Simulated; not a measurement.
**Vibrations at V_Al-H4 in AlP (F-43m)**

Aim: the vibrational modes that V_Al-H4 brings to AlP (F-43m) at charge 0. Model: a cell of 64 host atoms with 1 Al taken out and 4 H put in, relaxed beforehand.

Program: an electronic-structure code. Level of theory: plane-wave PAW DFT, PBE; finite-displacement force constants among the atoms nearest to a defect, the others at rest. Results are calculated unless marked as measured.

## 1. Set-up

The cell holds 67 atoms: 31 Al, 32 P and 4 H. Cell: a = 11.014 Å, b = 11.014 Å, c = 11.014 Å, α = 90.0°, β = 90.0°, γ = 90.0°. It derives from AlP (space group F-43m). Nearest the centre at fractional (0.500, 0.500, 0.500): H65 at 1.21 Å, H64 at 1.22 Å, H66 at 1.22 Å, H67 at 1.25 Å, P31 at 2.63 Å, P8 at 2.63 Å, P46 at 2.64 Å, P53 at 2.67 Å.

The cell's shortest repeat is 11.0 Å.

## 2. Vibrational modes, charge 0, moment 1

Forces under small displacements give the force constants. A mode that lives on the defect needs only the atoms around it, at up to six displacements each.

The 14 atoms nearest to the defect's starting centre are displaced in turn, the others stay at rest.

The choice cuts a shell of neighbours at 3.97 Å, so modes on the outermost atoms depend on the cut, which can also split degenerate modes.

File phon.q0_M1/input.yaml:

```yaml
crystal:
  lattice:
    - [11.01445076, 0.0, 0.0]
    - [0.0, 0.0, -11.01445076]
    - [0.0, 11.01445076, 0.0]
  atoms:
    - { symbol: Al, position: [-0.00029298214, -0.00079959997, 0.00024731817] }
    - { symbol: Al, position: [-0.00078175182, 0.25019022056, 0.2486277469] }
    - { symbol: Al, position: [0.25066946411, -0.00128892267, 0.24860619789] }
    - { symbol: Al, position: [0.25040319514, 0.24991755808, 0.000196017] }
    - { symbol: P, position: [0.12405252476, 0.12355237349, 0.37365750424] }
    - { symbol: P, position: [0.1238981387, 0.37390678692, 0.12331607731] }
    - { symbol: P, position: [0.37438573488, 0.12328970514, 0.12319591686] }
    - { symbol: P, position: [0.36200406524, 0.36158406239, 0.36215470005] }
    - { symbol: Al, position: [0.00014656606, -0.00045957842, 0.50045229684] }
    - { symbol: Al, position: [-0.00033764266, 0.24990867613, 0.74967803848] }
    - { symbol: Al, position: [0.25046674908, -0.0006711473, 0.74956657007] }
    - { symbol: Al, position: [0.24581466205, 0.24546443914, 0.50310357442] }
    - { symbol: P, position: [0.12523644498, 0.12475688258, 0.87471821307] }
    - { symbol: P, position: [0.12427598487, 0.37459561617, 0.62492408577] }
    - { symbol: P, position: [0.37511436456, 0.1239580745, 0.62481615986] }
    - { symbol: P, position: [0.37504760792, 0.37460047666, 0.8754721421] }
    - { symbol: Al, position: [3.829476e-05, 0.49912281728, 0.0001215393] }
    - { symbol: Al, position: [-0.00015592817, 0.7511861192, 0.24829581701] }
    - { symbol: Al, position: [0.24592874852, 0.50166042157, 0.2446771357] }
    - { symbol: Al, position: [0.25070090178, 0.75094661762, 0.00074188814] }
    - { symbol: P, position: [0.12432943893, 0.62491685424, 0.37452972311] }
    - { symbol: P, position: [0.12533130924, 0.8749384034, 0.12454287069] }
    - { symbol: P, position: [0.37515487778, 0.62458411464, 0.12425145144] }
    - { symbol: P, position: [0.3751389215, 0.87513724883, 0.37488500362] }
    - { symbol: Al, position: [-0.0005222953, 0.49900944861, 0.5004424017] }
    - { symbol: Al, position: [-0.00079937657, 0.75086455322, 0.74929867306] }
    - { symbol: Al, position: [0.24569272558, 0.49646002711, 0.75415587567] }
    - { symbol: Al, position: [0.24585521207, 0.75481270352, 0.49783496627] }
    - { symbol: P, position: [0.12394023563, 0.62587444639, 0.87606481392] }
    - { symbol: P, position: [0.12391417187, 0.87619957303, 0.62562635799] }
    - { symbol: P, position: [0.36188301094, 0.63734650933, 0.63796842693] }
    - { symbol: P, position: [0.37445611048, 0.87634656882, 0.87618825156] }
    - { symbol: Al, position: [0.49970452841, -0.00052214901, 9.03346e-05] }
    - { symbol: Al, position: [0.50193345625, 0.24535857589, 0.24467620425] }
    - { symbol: Al, position: [0.75169505644, -0.00051129566, 0.24829642004] }
    - { symbol: Al, position: [0.75137818465, 0.25026823685, 0.00077915451] }
    - { symbol: P, position: [0.62539123757, 0.12390974767, 0.37454190191] }
    - { symbol: P, position: [0.62495388852, 0.37461353319, 0.12436281395] }
    - { symbol: P, position: [0.87547992311, 0.12492550644, 0.12447711912] }
    - { symbol: P, position: [0.87558116828, 0.37463597331, 0.37492385321] }
    - { symbol: Al, position: [0.49951987093, -0.00096338743, 0.50042358937] }
    - { symbol: Al, position: [0.49697054819, 0.24523380675, 0.75421063113] }
    - { symbol: Al, position: [0.75131196631, -0.00135012654, 0.74927514286] }
    - { symbol: Al, position: [0.7553502466, 0.24531526449, 0.49795107314] }
    - { symbol: P, position: [0.62639420029, 0.12344723157, 0.87607514506] }
    - { symbol: P, position: [0.63792640862, 0.36138817178, 0.63806710538] }
    - { symbol: P, position: [0.87674847126, 0.12326369372, 0.6256056946] }
    - { symbol: P, position: [0.8767222552, 0.37405452847, 0.87619707278] }
    - { symbol: Al, position: [0.49945992967, 0.49894570996, 0.00039169659] }
    - { symbol: Al, position: [0.49701969456, 0.75582568748, 0.24359216804] }
    - { symbol: Al, position: [0.75622556215, 0.49648507568, 0.24366531754] }
    - { symbol: Al, position: [0.75160369889, 0.75107929633, -5.233944e-05] }
    - { symbol: P, position: [0.63991700297, 0.63947038176, 0.36009050827] }
    - { symbol: P, position: [0.62638657444, 0.87659220852, 0.12286319008] }
    - { symbol: P, position: [0.87703198016, 0.62578624668, 0.12287534282] }
    - { symbol: P, position: [0.8772516856, 0.87681254392, 0.3737044338] }
    - { symbol: Al, position: [0.50192950009, 0.75482254854, 0.75406259849] }
    - { symbol: Al, position: [0.75531347228, 0.5016466301, 0.75402118138] }
    - { symbol: Al, position: [0.75639105672, 0.75599493558, 0.50285214366] }
    - { symbol: P, position: [0.62530659398, 0.62488158156, 0.87550552179] }
    - { symbol: P, position: [0.62499110493, 0.87510218191, 0.62481614322] }
    - { symbol: P, position: [0.87561188885, 0.62463349577, 0.62474361406] }
    - { symbol: P, position: [0.87542970651, 0.87493175829, 0.87459249563] }
    - { symbol: H, position: [0.43643424191, 0.43563935958, 0.4362116632] }
    - { symbol: H, position: [0.43619363554, 0.56304675127, 0.56401517749] }
    - { symbol: H, position: [0.56365028193, 0.43545971886, 0.56382502265] }
    - { symbol: H, position: [0.56579184203, 0.56540864938, 0.43465214261] }
  host:
    repeats: [2, 2, 2]
    atoms:
      - { symbol: Al, position: [0.0, 0.0, 0.0] }
      - { symbol: Al, position: [0.0, 0.5, 0.5] }
      # ... 6 more atoms of the perfect host
basis:
  ecutwfc: 420
  xc_grid: 2
hamiltonian:
  xc: pbe
kpoints:
  mp_grid: { grid: [1, 1, 1] }
magnetization:
  spin_polarized: true
  initial_magnetization: 1
  spin_locking: { lock_magnetization: hard }
scf:
  occupations: { method: fermi_dirac, width: 0.01 }
  max_iter: 100
output: {}
checkpoint:
  read: "../q0_M1.relax_smeared.run"
  write: "../phon.q0_M1.run"
  compress: false
  write_wavefunctions: false
  write_every: 100000
phonons:
  supercell: [1, 1, 1]
  displaced_sites: [7, 11, 26, 27, 30, 41, 45, 52, 56, 57, 63, 64, 65, 66]
```

Run with:

```
dft run input.yaml --threads 4 --pin off --max-ram 7536MiB --backend cpu --events-out ev --progress --plain --runs-dir out
```

Numbers of over 12 decimals in the logs are rounded to 6 here.

Log:

```text
[... repeated set-up lines and file paths are left out, and long positions are rounded to six places ...]
Engine: dft, aarch64-unknown-linux-gnu
Pseudopotentials: kind: paw
Pseudopotential: Al, paw, valence charge 3, recommended cutoff 420 eV (normal), Al.paw
Pseudopotential: P, paw, valence charge 5, recommended cutoff 420 eV (normal), P.paw
Pseudopotential: H, paw, valence charge 1, recommended cutoff 420 eV (normal), H.paw
Functional definition: PBE
  parameter kappa = 0.804
  parameter beta = 0.066725
  exchange = pbe_x(kappa = kappa, mu = beta*pi^2/3)
  correlation = pbe_c(beta = beta)
Crystal: 67 atoms, lattice volume = 1336.253 Å³
Basis set: ecut = 420 eV, 26001 PW (Γ), exchange–correlation on 150×150×150 points (8 copies of the dense FFT grid, shifted against one another)
Bands: 196, of which v1, the nominal top of the filled ones, is band 129 counted from 1 (128 counted from 0)
Symmetry: 1 space group operations
k-points: 1
Non-local potential: Al, projectors of the file, l = 0: 2, l = 1: 2, l = 2: 1
Non-local potential: P, projectors of the file, l = 0: 2, l = 1: 2, l = 2: 2
Non-local potential: H, projectors of the file, l = 0: 2, l = 1: 1
PAW form: soft (Blöchl's): semilocal exchange-correlation on the pseudo side does not see the compensation charge
PAW one-centre angular grid: Al, 110 points (default); XC on 64 Gauss nodes
PAW one-centre angular grid: P, 110 points (default); XC on 64 Gauss nodes
PAW one-centre angular grid: H, 110 points (default); XC on 64 Gauss nodes
Initial density: read from a saved state, or passed on in memory by an earlier SCF of this step, an earlier step, the calling program or the single point that the run made first
Stability of the state it starts from, as read at its close in the collinear treatment: not read negative (Ritz values of 1 − χ₀K, real part plus size of imaginary part, from 0.95 to 1.2, by its mixing steps under no symmetry); [...]
Starting moments: Σ|m| = 1 μB on 67 of 67 sites; this step starts from the density that it was given
Initial wavefunctions: those read from a saved state, or passed on in memory by an earlier step or the calling program
Functional: x = pbe(κ = 0.804, μ = 0.219515), c = pbe(β = 0.066725)
iter 1 solved again at ethr=1.02e-12 eV; its pass at ethr=3.10e-3 eV (dr2=2.61e-9 eV) is discarded
SCF iter   1: F=—  HF=-40942.833743 eV  |F-HF|=—  |Δ(HF+E_count)|=         —  Δρ=1.39e-7 (↑1.39e-7 ↓1.22e-7)  dr2=2.60e-9  dr2_m=7.43e-12  M=1.000 μB ∫|m|=1.176 μB  β_m=0.30  ethr=1.02e-12  ⟨swp⟩=3.0  Hψ=1358  notcnv=0
preconditioner: auto → Resta (q_TF=auto, 2.073 Å⁻¹)  ε∞=4.6  [insulator: Δε(μ)=0.155 eV  Ē_g=8.612 eV  σ=0.010 eV  W_gap=1.00  n_scr=202 (ndim 8)  ℏωp=16.3 eV  f_vac=0.000  D(μ)=0.12/eV (n_scr^D=0)  ε∞_Penn≈4.6]
spin=Collinear: Resta preconditioning applied to the charge; magnetization (m = ρ↑ − ρ↓) channel mixes plain (no charge-response kernel on spin).
SCF iter   2: F=—  HF=-40942.833743 eV  |F-HF|=—  |Δ(HF+E_count)|=  1.38e-10  Δρ=1.07e-7 (↑1.07e-7 ↓9.14e-8)  dr2=1.36e-9  dr2_m=4.74e-12  M=1.000 μB ∫|m|=1.176 μB  β_m=0.65  ethr=1.01e-12  ⟨swp⟩=1.0  Hψ=392  notcnv=0
SCF iter   3: F=—  HF=-40942.833743 eV  |F-HF|=—  |Δ(HF+E_count)|=  5.97e-10  Δρ=3.62e-8 (↑3.62e-8 ↓3.09e-8)  dr2=1.33e-10  dr2_m=6.99e-13  M=1.000 μB ∫|m|=1.176 μB  β_m=0.82  ethr=1.00e-12  ⟨swp⟩=2.5  Hψ=615  notcnv=0
SCF iter   4: F=-40942.833743 eV  HF=-40942.833743 eV  |F-HF|=7.28e-12  |Δ(HF+E_count)|=  1.24e-10  Δρ=8.60e-9 (↑8.60e-9 ↓8.19e-9)  dr2=1.05e-11  dr2_m=5.76e-14  M=1.000 μB ∫|m|=1.176 μB  ethr=1.00e-12  ⟨swp⟩=4.5  Hψ=1239  notcnv=0
SCF 1 converged in 4 iterations: F = -40942.833743 eV  dr2 = 1.05e-11
[...]
SCF 2 converged in 7 iterations: F = -40942.833710 eV  dr2 = 4.83e-12
[...]
SCF 3 converged in 3 iterations: F = -40942.833710 eV  dr2 = 4.61e-12
[...]
SCF 82 converged in 8 iterations: F = -40942.833719 eV  dr2 = 5.34e-13
[...]
SCF 83 converged in 3 iterations: F = -40942.833701 eV  dr2 = 3.82e-12
[...]
SCF 84 converged in 8 iterations: F = -40942.833708 eV  dr2 = 6.71e-13
[...]
SCF 85 converged in 3 iterations: F = -40942.833707 eV  dr2 = 3.90e-12
SCF converged after 4 iterations
Stability checked in part: among states of this total moment the steps that led to this state did not find it unstable. No probe was made; neither looks for a lower state of another moment (fixed_total_moment; see scf.lower_state_search)
Magnetization: 1.0000 μB (129.0000 up, 128.0000 down)
Absolute magnetization: 1.1815 μB (∫|ρ↑−ρ↓|, with the PAW one-centre terms)
Spin contamination: 0.0021 ħ² per cell (⟨S²⟩ above its minimum at these occupations)
Per-site moments (μB) at R_I (Å): [(0.00345164, 0.981555), (0.00352388, 0.978858), (0.00352557, 0.978913), [... 64 left out ...]
Free energy (F): -40942.833743 eV
Harris-Foulkes:  -40942.833743 eV  (|F-HF|=7.28e-12)
Internal energy: -40942.833638 eV  (E = F + TS)
E sigma→0 (E₀):  -40942.833691 eV
Entropy (-TS):   -0.000105 eV (-0.002 meV/atom)
Fermi energy:    6.329099 (↑ 6.329691, ↓ 5.558296) eV
--- Per-component energies (eV) ---
  E_band       = 76.233873
  E_kinetic    = 3032.810478
  E_local      = -2818.043365  (includes V_loc(G=0)·N_el)
  E_nonlocal   = 1417.804339
  E_hartree    = 850.181714
  E_xc         = -3242.540065
  E_vxc        = -2895.547090  (∫ρ·V_xc dr)
  E_paw        = -32714.350676  (= ΣΔE_a)
  E_vpaw       = -361.149072  (= ΣTr[D̂ρ^β])
  E_aug_tail   = -0.004837  (compensation charges beyond the density's cutoff)
  E_ewald      = -7468.691226
  E_smearing   = -0.000105  (= −TS)
  E_closure    = 0.000000  (closes the sum)
  Σ components = -40942.833743   (vs F -40942.833743, Δ=0.00e0)
--- Forces (eV/Å), atoms counted from 1 ---
  atom   1  Al     0.00033876    -0.00053646    -0.00073219
  atom   2  Al    -0.00009696     0.00286892     0.00060800
  [... 5 atoms left out ...]
  atom   8  P      0.00064577    -0.00027345     0.00017372
  [... 3 atoms left out ...]
  atom  12  Al    -0.00045020    -0.00275951     0.00434590
  [... 14 atoms left out ...]
  atom  27  Al     0.00003874     0.00213226    -0.00085082
  [... 3 atoms left out ...]
  atom  31  P      0.00239653    -0.00076710     0.00176039
  [... 14 atoms left out ...]
  atom  46  P     -0.00364786    -0.00486315    -0.00432841
  [... 6 atoms left out ...]
  atom  53  P     -0.00062422     0.00110595     0.00018799
  [... 10 atoms left out ...]
  atom  64  H     -0.00049509     0.00043517    -0.00201265
  atom  65  H     -0.00142803    -0.00100719    -0.00160855
  atom  66  H      0.00279397     0.00209125     0.00143544
  atom  67  H     -0.00137290    -0.00122867     0.00106161
  max |Σ_I F_I| component: 7.46e-6 eV/Å
--- Band table (eV) ---
  k-point 0 ↑: bands = ["-6.7690", "-6.0747", "-6.0330", "-6.0327", [... 188 left out ...] "10.6606", "10.6793", "10.6835", "10.7550"]
  k-point 0 ↓: bands = ["-6.7580", "-6.0653", "-6.0247", "-6.0243", [... 188 left out ...] "10.7001", "10.7006", "10.7213", "10.7721"]
--- Phonons: 84 displaced members + reference (amplitude 0.0025 Å, Σ member SCF iterations 454) ---
  symmetry images taken by strict's conditions (phonons.symmetry_images: auto; settled by no image being taken that strict refuses)
  force constants formed among 14 of 67 sites (P 7, Al 11, Al 26, Al 27, P 30, Al 41, P 45, P 52, Al 56, Al 57, H 63, H 64, H 65, H 66); the other 53 at rest. The modes move the named sites alone.
  the frequencies, the zero-point energy and the sums are of the block with the acoustic sum rule laid on its rows. Row sums over every site: 2.0e-4 eV/Å² at the most
  transpose residual: 9.3e-5 eV/Å²
  largest component of a force at the reference: 4.9e-3 eV/Å on a named site, 5.8e-3 eV/Å on a site at rest
  frequencies among the named sites at Γ of the cell (cm⁻¹): 170.41 171.24 172.72 177.64 177.93 189.17 218.73 240.30 266.70 296.03 297.37 300.84 308.04 311.21 313.01 316.35 320.64 324.98 326.64 334.06 335.53 343.46 345.52 348.03 367.39 384.87 393.41 402.34 [...]
  unstable modes among the named sites: 0
  frequencies as built, with no sum rule (cm⁻¹): 170.41 171.24 172.72 177.64 177.93 189.17 218.73 240.30 266.70 296.04 297.38 300.84 308.04 311.21 313.01 316.35 320.64 324.98 326.64 334.06 335.53 343.46 345.51 348.03 367.39 384.87 393.41 402.34 404.50 405.84 [...]
  zero-point energy: 1.433821 eV/cell   skipped modes (ω ≤ 0): 0
  not written: the harmonic force-constant file, the file of eigenvectors (these modes' are written with the force constants), the density of states and the dispersion, which are of every site
```

Wall time 11 min (4 threads of Arm Neoverse V2, shared host); peak memory 1.9 GiB.

Frequencies (cm⁻¹): 170, 171, 173, 178, 178, 189, 219, 240, 267, 296, 297, 301, 308, 311, 313, 316, 321, 325, 327, 334, 336, 343, 346, 348, 367, 385, 393, 402, 404, 406, 531, 531, 544, 582, 585, 586, 603, 607, 2390, 2397, 2398, 2411.

The highest modes, neighbours within 0.3 cm⁻¹ together, with the atoms that hold the largest share of the mass-weighted motion:

```
mode (cm⁻¹)  modes  mostly on  share
       2411      1  4 H atoms   0.97
       2398      1  3 H atoms   0.97
       2397      1  3 H atoms   0.97
       2390      1        H67   0.84
        607      1  3 H atoms   0.89
        603      1  4 H atoms   0.94
        586      1  4 H atoms   0.92
        585      1  4 H atoms   0.92
        582      1  3 H atoms   0.90
        544      1  3 H atoms   0.86
        531      1  4 H atoms   0.84
        531      1  4 H atoms   0.84
```

Displacements in the mode at 2411 cm⁻¹, the longest set to 1:

```
atom      x      y      z
 H64   0.58   0.58  -0.58
 H65   0.54  -0.54   0.54
 H66  -0.50  -0.50  -0.50
 H67  -0.37   0.37   0.37
  P8  -0.02  -0.02   0.02
 P31  -0.02   0.02  -0.02
 P46   0.02   0.02   0.02
```

## 3. What came out

```yaml
atoms_displaced: 14
highest_modes: 2411, 2398, 2397, 2390 cm⁻¹
highest_mode_lies_on: 4 H atoms, share 0.97
```

The highest mode among the displaced atoms lies at 2411 cm⁻¹, with a share of 0.97 on 4 H atoms. More than 3 % above the host's highest zone-centre mode (482 cm⁻¹, from a linear-response run of the host's unit cell, which may be at another functional or a lower cutoff, so it is good to some per cent) lie 2411 cm⁻¹ (4 H atoms), 2398 cm⁻¹ (3 H atoms), 2397 cm⁻¹ (3 H atoms), 2390 cm⁻¹ (H67), 607 cm⁻¹ (3 H atoms), 603 cm⁻¹ (4 H atoms) and 6 more. A mode above the host's spectrum can't spread into the crystal, and holding atoms can only lower the highest mode, so that one is local unless the host has higher modes off the zone centre. In the relaxed cell the nearest neighbours of H64 are P8 at 1.42 Å, H66 at 1.98 Å and H65 at 1.99 Å. Limits: harmonic modes at zero temperature, the far atoms held, one cell of 67 atoms sampled at the zone centre, and PBE's own bond lengths, which move frequencies by a few per cent.

[Logs are printed without paths, hosts, clocks, repeated set-up lines and the standing remarks that a program may print on its own settings, such as how far it seeks lower states.]

[Hosts, paths, dates, database ids (printed as entryN), source tags and the programs' standing remarks are cut or masked in the printed files.]

[For some hosts the program warned that the k-mesh of the response run may be too coarse for force constants and the static dielectric constant; such warnings are not shown here.]
